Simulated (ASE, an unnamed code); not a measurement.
# A ladder of settings on Cu(111)/C(111) interface (72 atoms), part 4 of 4

One fixed geometry of Cu(111)/C(111) interface (72 atoms) is solved on a ladder of settings. A setting counts as converged where the r.m.s. difference of forces stays under 1 % of the r.m.s. force.

unnamed code; Kohn-Sham DFT, PBE, PAW (set soft_2), plane waves.

The cell: 18 Cu and 54 C. The host structure and its lattice constant were typed by rule, without a check against the phase diagram.

So far. Step 10 (Support functions low): Forces differ from the reference by 1.6 meV/Å r.m.s., 0.14 % of their size, well within a tolerance of 1 %; the energy by -3.9 meV/atom and the pressure by -0.034 GPa. It took 41 s and 14 cycles; the reference's time can't be set against it, since the two runs asked for unlike analyses. Step 11 (Other settings): Forces differ from the reference by 5.3 meV/Å r.m.s., 0.48 % of their size; the pressure by -0.34 GPa.

### 13. The reference in detail (continued)

Electrostatic potential energy in the cb plane at fractional x = 0.001, with atoms of Cu and C within 0.2 Å of it. With pseudopotentials it is smooth inside the atoms' cores, unlike the true potential.

Ten even steps from '_' (-43 eV) to '@' (17 eV), each cell a mean:
```
__::**@@@@@@@@@@@@@@@@@@==____++**____--%%@@@@@@@@@@@@%%--__
--**%%@@@@%%%%%%@@@@@@@@%%****%%%%**++##%%@@@@@@%%@@@@%%##==
%%@@@@@@%%**++##@@@@@@@@%%%%@@@@@@@@%%##%%@@@@%%##%%%%@@@@%%
@@@@@@@@%%**++**@@@@@@%%%%%%@@@@@@@@%%####%%%%######%%@@@@@@
**%%@@@@@@####%%@@@@@@@@%%%%%%@@@@%%%%%%%%@@@@%%%%%%@@@@%%##
..==##@@@@@@@@@@@@@@@@@@##--==####==--**%%@@@@@@@@@@@@%%++::
__..**@@@@@@@@@@@@@@@@%%--____==++____::%%@@@@@@@@@@@@##--__
__::**@@@@@@@@@@@@@@@@@@==____++**____--%%@@@@@@@@@@@@%%==__
--++%%@@@@%%%%@@@@@@@@@@%%++**%%%%**++##%%@@@@@@%%@@@@%%##==
%%%%@@@@%%##**%%@@@@@@@@%%%%@@@@@@@@%%%%%%@@%%%%##%%%%@@@@%%
@@@@@@@@%%****##@@@@@@@@%%@@@@@@@@@@%%##%%%%%%######%%@@@@@@
**##@@@@@@####%%@@@@@@@@%%%%%%@@@@%%%%%%%%@@@@%%%%%%@@@@%%##
..--##@@@@@@@@@@@@@@@@@@##--==##%%++--**%%@@@@@@@@@@@@%%++::
__..**@@@@@@@@@@@@@@@@%%--____==**____::##@@@@@@@@@@@@%%--__
__::**@@@@@@@@@@@@@@@@%%==____++**____--%%@@@@@@@@@@@@%%==__
--++%%@@@@%%%%%%@@@@@@@@%%++**%%%%**++##%%@@@@@@@@@@@@@@##==
%%%%@@@@%%**++##@@@@@@@@%%%%@@@@@@%%%%##%%%%%%%%%%%%%%@@@@%%
@@@@@@@@%%++==**@@@@@@@@%%%%@@@@@@@@%%####%%%%####%%%%@@@@@@
**%%@@@@%%##**%%@@@@@@@@%%%%%%@@@@%%%%##%%@@@@%%%%%%@@@@%%**
..==##@@@@@@@@@@@@@@@@@@##--==####==--**%%@@@@@@@@@@@@%%++::
__..**@@@@@@@@@@@@@@@@%%--____==++____--%%@@@@@@@@@@@@##--__
```
Columns run along c (10.6 Å; values clipped at the 3rd and 97th percentile), rows up along b (7.6 Å). Atoms in or near the plane, at fractional coordinates: Cu at (0.00, 0.66), Cu at (0.00, 0.33), Cu at (0.00, 0.00), C at (0.45, 0.33), C at (0.60, 0.33), C at (0.45, 0.66), C at (0.60, 0.66), C at (0.45, 0.00), C at (0.60, 0.00).

Mean intrinsic-atomic-orbital charges: C -0.10, Cu +0.31 e. Charges this small depend on the projection, at times even in sign. By these charges the region 'Cu' has given 5.6 e to 'C'; where the regions aren't neutral units, this includes their ionic charge. Within 0.4 eV of the Fermi level the largest share is C p (59 % of the projected weight).

### 14. Local order

Bonds and neighbours are counted at the geometry of the runs.

Density 5.61 g/cm³, 7.368 Å³ an atom.

g(r), total and by pair (bins of 0.2 Å):

| r (Å) | total | C-C | C-Cu | Cu-Cu |
| --- | --- | --- | --- | --- |
| 1.40 | 0.07 | 0.13 | 0.00 | 0.00 |
| 1.60 | 3.27 | 5.82 | 0.00 | 0.00 |
| 1.80 | 0.00 | 0.00 | 0.00 | 0.00 |
| 2.00 | 0.00 | 0.00 | 0.00 | 0.00 |
| 2.20 | 0.59 | 0.00 | 1.57 | 0.00 |
| 2.40 | 0.70 | 1.02 | 0.04 | 1.70 |
| 2.60 | 4.05 | 5.07 | 0.76 | 14.48 |
| 2.80 | 0.06 | 0.05 | 0.09 | 0.00 |
| 3.00 | 2.42 | 3.94 | 0.52 | 0.00 |
| 3.20 | 0.18 | 0.00 | 0.48 | 0.00 |
| 3.40 | 0.46 | 0.01 | 1.21 | 0.00 |
| 3.60 | 0.99 | 1.21 | 0.38 | 2.69 |
| 3.80 | 0.68 | 1.05 | 0.24 | 0.00 |
| 4.00 | 0.98 | 1.26 | 0.70 | 0.00 |
| 4.20 | 0.29 | 0.04 | 0.71 | 0.00 |
| 4.40 | 2.61 | 3.21 | 0.94 | 7.23 |
| 4.60 | 1.44 | 1.62 | 1.42 | 0.00 |
| 4.80 | 0.42 | 0.07 | 1.02 | 0.00 |
| 5.00 | 1.01 | 1.01 | 0.84 | 1.98 |
| 5.20 | 0.97 | 1.22 | 0.63 | 0.74 |
| 5.40 | 0.92 | 0.94 | 1.06 | 0.00 |
| 5.60 | 1.18 | 1.36 | 0.93 | 1.18 |
| 5.80 | 1.09 | 0.74 | 1.64 | 0.99 |
| 6.00 | 0.41 | 0.20 | 0.80 | 0.00 |
| 6.20 | 0.58 | 0.41 | 0.79 | 0.90 |
| 6.40 | 1.20 | 1.29 | 1.25 | 0.00 |
| 6.60 | 0.96 | 0.91 | 1.02 | 1.05 |
| 6.80 | 2.04 | 2.26 | 1.43 | 3.62 |

Local excerpt of 14 atoms (numbers count through the whole input) about C19, which bears the longest force; x, y, z are measured from there.

| atom | x | y | z | distance (Å) | intrinsic-atomic-orbital charge (e) | Fx | Fy | Fz (eV/Å) |
| --- | --- | --- | --- | --- | --- | --- | --- | --- |
| C19 | 0.00 | 0.00 | 0.00 | 0.00 | -0.01 | 2.49 | 1.23 | -3.39 |
| C62 | -1.36 | -0.25 | -0.54 | 1.49 | -0.21 | -1.42 | 0.00 | 0.96 |
| C22 | 0.03 | 0.03 | 1.52 | 1.52 | 0.01 | 0.17 | 0.21 | 0.58 |
| C44 | 1.03 | -1.08 | -0.52 | 1.58 | -0.20 | -1.60 | 0.29 | 0.92 |
| C20 | 0.57 | 1.40 | -0.54 | 1.60 | -0.21 | -1.99 | 0.18 | 1.20 |
| C45 | -0.47 | -1.35 | 2.01 | 2.46 | 0.00 | 0.95 | 0.28 | -0.65 |
| C61 | -1.85 | -1.63 | -0.02 | 2.47 | -0.01 | -0.81 | 0.20 | -3.38 |
| C43 | 0.52 | -2.44 | -0.04 | 2.49 | 0.00 | 0.60 | -0.94 | -2.37 |
| C21 | -0.89 | 1.16 | 2.04 | 2.51 | 0.00 | -0.91 | -1.17 | -1.69 |
| C39 | 1.46 | 0.30 | 2.03 | 2.52 | 0.00 | 0.64 | 0.18 | -1.60 |
| C31 | -2.36 | 0.89 | -0.06 | 2.52 | 0.00 | 0.62 | -0.95 | -1.93 |
| C37 | 2.42 | -0.79 | -0.04 | 2.55 | 0.00 | 1.13 | 0.00 | -2.29 |
| C25 | -0.44 | 2.52 | -0.04 | 2.56 | -0.01 | 0.75 | -0.21 | -2.56 |
| C55 | 1.95 | 1.70 | -0.03 | 2.59 | 0.00 | 0.91 | -0.19 | -3.01 |

### 15. Results

```yaml
free_energy_per_atom: -1844.0144 eV/atom
density: 5.61 g/cm³
pressure: 1.528 GPa
r_m_s_force_component: 1.102 eV/Å
wall_time_of_the_10_dft_runs: 4.8 min
```

**Reading.** Tightening the reference moves its forces by 0.0012 % with the preset high at the same cutoff, within the tolerance. No finished run tests a higher cutoff or a denser k-mesh on its own, so convergence there is open, and in a cell without a clear gap sampling can be the largest error. Of the other numerical variants, support functions high (0.084 %) and support functions low (0.14 %) stay within 1 % of the reference; Γ point alone (9.4 %), cutoff 250 eV (16 %) and cutoff 200 eV (49 %) lie over 1 %. Among the changes of functional, dispersion, potentials or spin set against this reference that can be judged, functional LDA moves the forces most, by 43 meV/Å r.m.s. (3.9 %). Left aside here: hamiltonian.pseudopotentials.kind = "paw" and hamiltonian.pseudopotentials.source = "jth" (5.3 meV/Å). At 72 atoms the fastest of the runs at a preset level, support functions low, takes roughly 3.0 times the time of plane waves (whose run also made extra analyses, so the like-for-like ratio is larger), in 14 SCF cycles against 15. Differences between support functions and plane waves include what basis error the plane-wave run still has.

2 levels are partly filled, by over 2 % (on the run's k-points): no clear gap opens at this level. Levels of broken or missing bonds inside a gap of the host would look the same.

Caveats: The geometry was built by rule, was displaced at random and isn't relaxed at this level: its force components are 1.1 eV/Å r.m.s. The stress is far from hydrostatic: its diagonal is -1.4, -0.5, 6.5 GPa, compression counted positive. The pressure of 1.5 GPa belongs to a cell and atoms that aren't relaxed at this level.

Measured cost of this study's runs, whether or not they are used above (CuC3, 72 atoms), on shared hosts:

| program | run | level | k-mesh | cutoff | hardware | runs | wall time |
| --- | --- | --- | --- | --- | --- | --- | --- |
| ASE | building the cell | – | – | – | 1 thread of Intel Xeon at 2.80GHz (Skylake/Cascade Lake) | 1 | 2.1 s |
| unnamed code | SCF and DOS | PBE | 2×2×1 | 420 eV | 8 threads of Intel Xeon Platinum 8488C (Sapphire Rapids) | 2 | 14 s each |
| unnamed code | SCF and DOS | LDA | 2×2×1 | 420 eV | 8 threads of Intel Xeon Platinum 8488C (Sapphire Rapids) | 1 | 11 s |
| unnamed code | SCF and DOS (altered settings) | PBE | 2×2×1 | 250 eV | 8 threads of Intel Xeon Platinum 8488C (Sapphire Rapids) | 1 | 5.2 s |
| unnamed code | SCF and DOS (altered settings) | PBE | 1×1×1 | 420 eV | 8 threads of Intel Xeon Platinum 8488C (Sapphire Rapids) | 1 | 2.9 s |
| unnamed code | SCF and DOS (altered settings) | PBE | 2×2×1 | 200 eV | 8 threads of Intel Xeon Platinum 8488C (Sapphire Rapids) | 1 | 4.8 s |
| unnamed code | SCF and DOS | PBE+D3(BJ) | 2×2×1 | 420 eV | 8 threads of Intel Xeon Platinum 8488C (Sapphire Rapids) | 1 | 12 s |
| unnamed code | SCF | PBE, high-accuracy support functions | 2×2×1 | 420 eV | 8 threads of Intel Xeon Platinum 8488C (Sapphire Rapids) | 1 | 2.1 min |
| unnamed code | SCF | PBE, low-accuracy support functions | 2×2×1 | 420 eV | 8 threads of Intel Xeon Platinum 8488C (Sapphire Rapids) | 1 | 41 s |
| unnamed code | SCF and DOS | PBE | 2×2×1 | 1350 eV | 8 threads of Intel Xeon Platinum 8488C (Sapphire Rapids) | 1 | 57 s |

[Logs are printed without paths, hosts, clocks, repeated set-up lines and the standing remarks that a program may print on its own settings, such as how far it seeks lower states.]

[Hosts, paths, dates, database ids (printed as entryN), source tags and the programs' standing remarks are cut or masked in the printed files.]
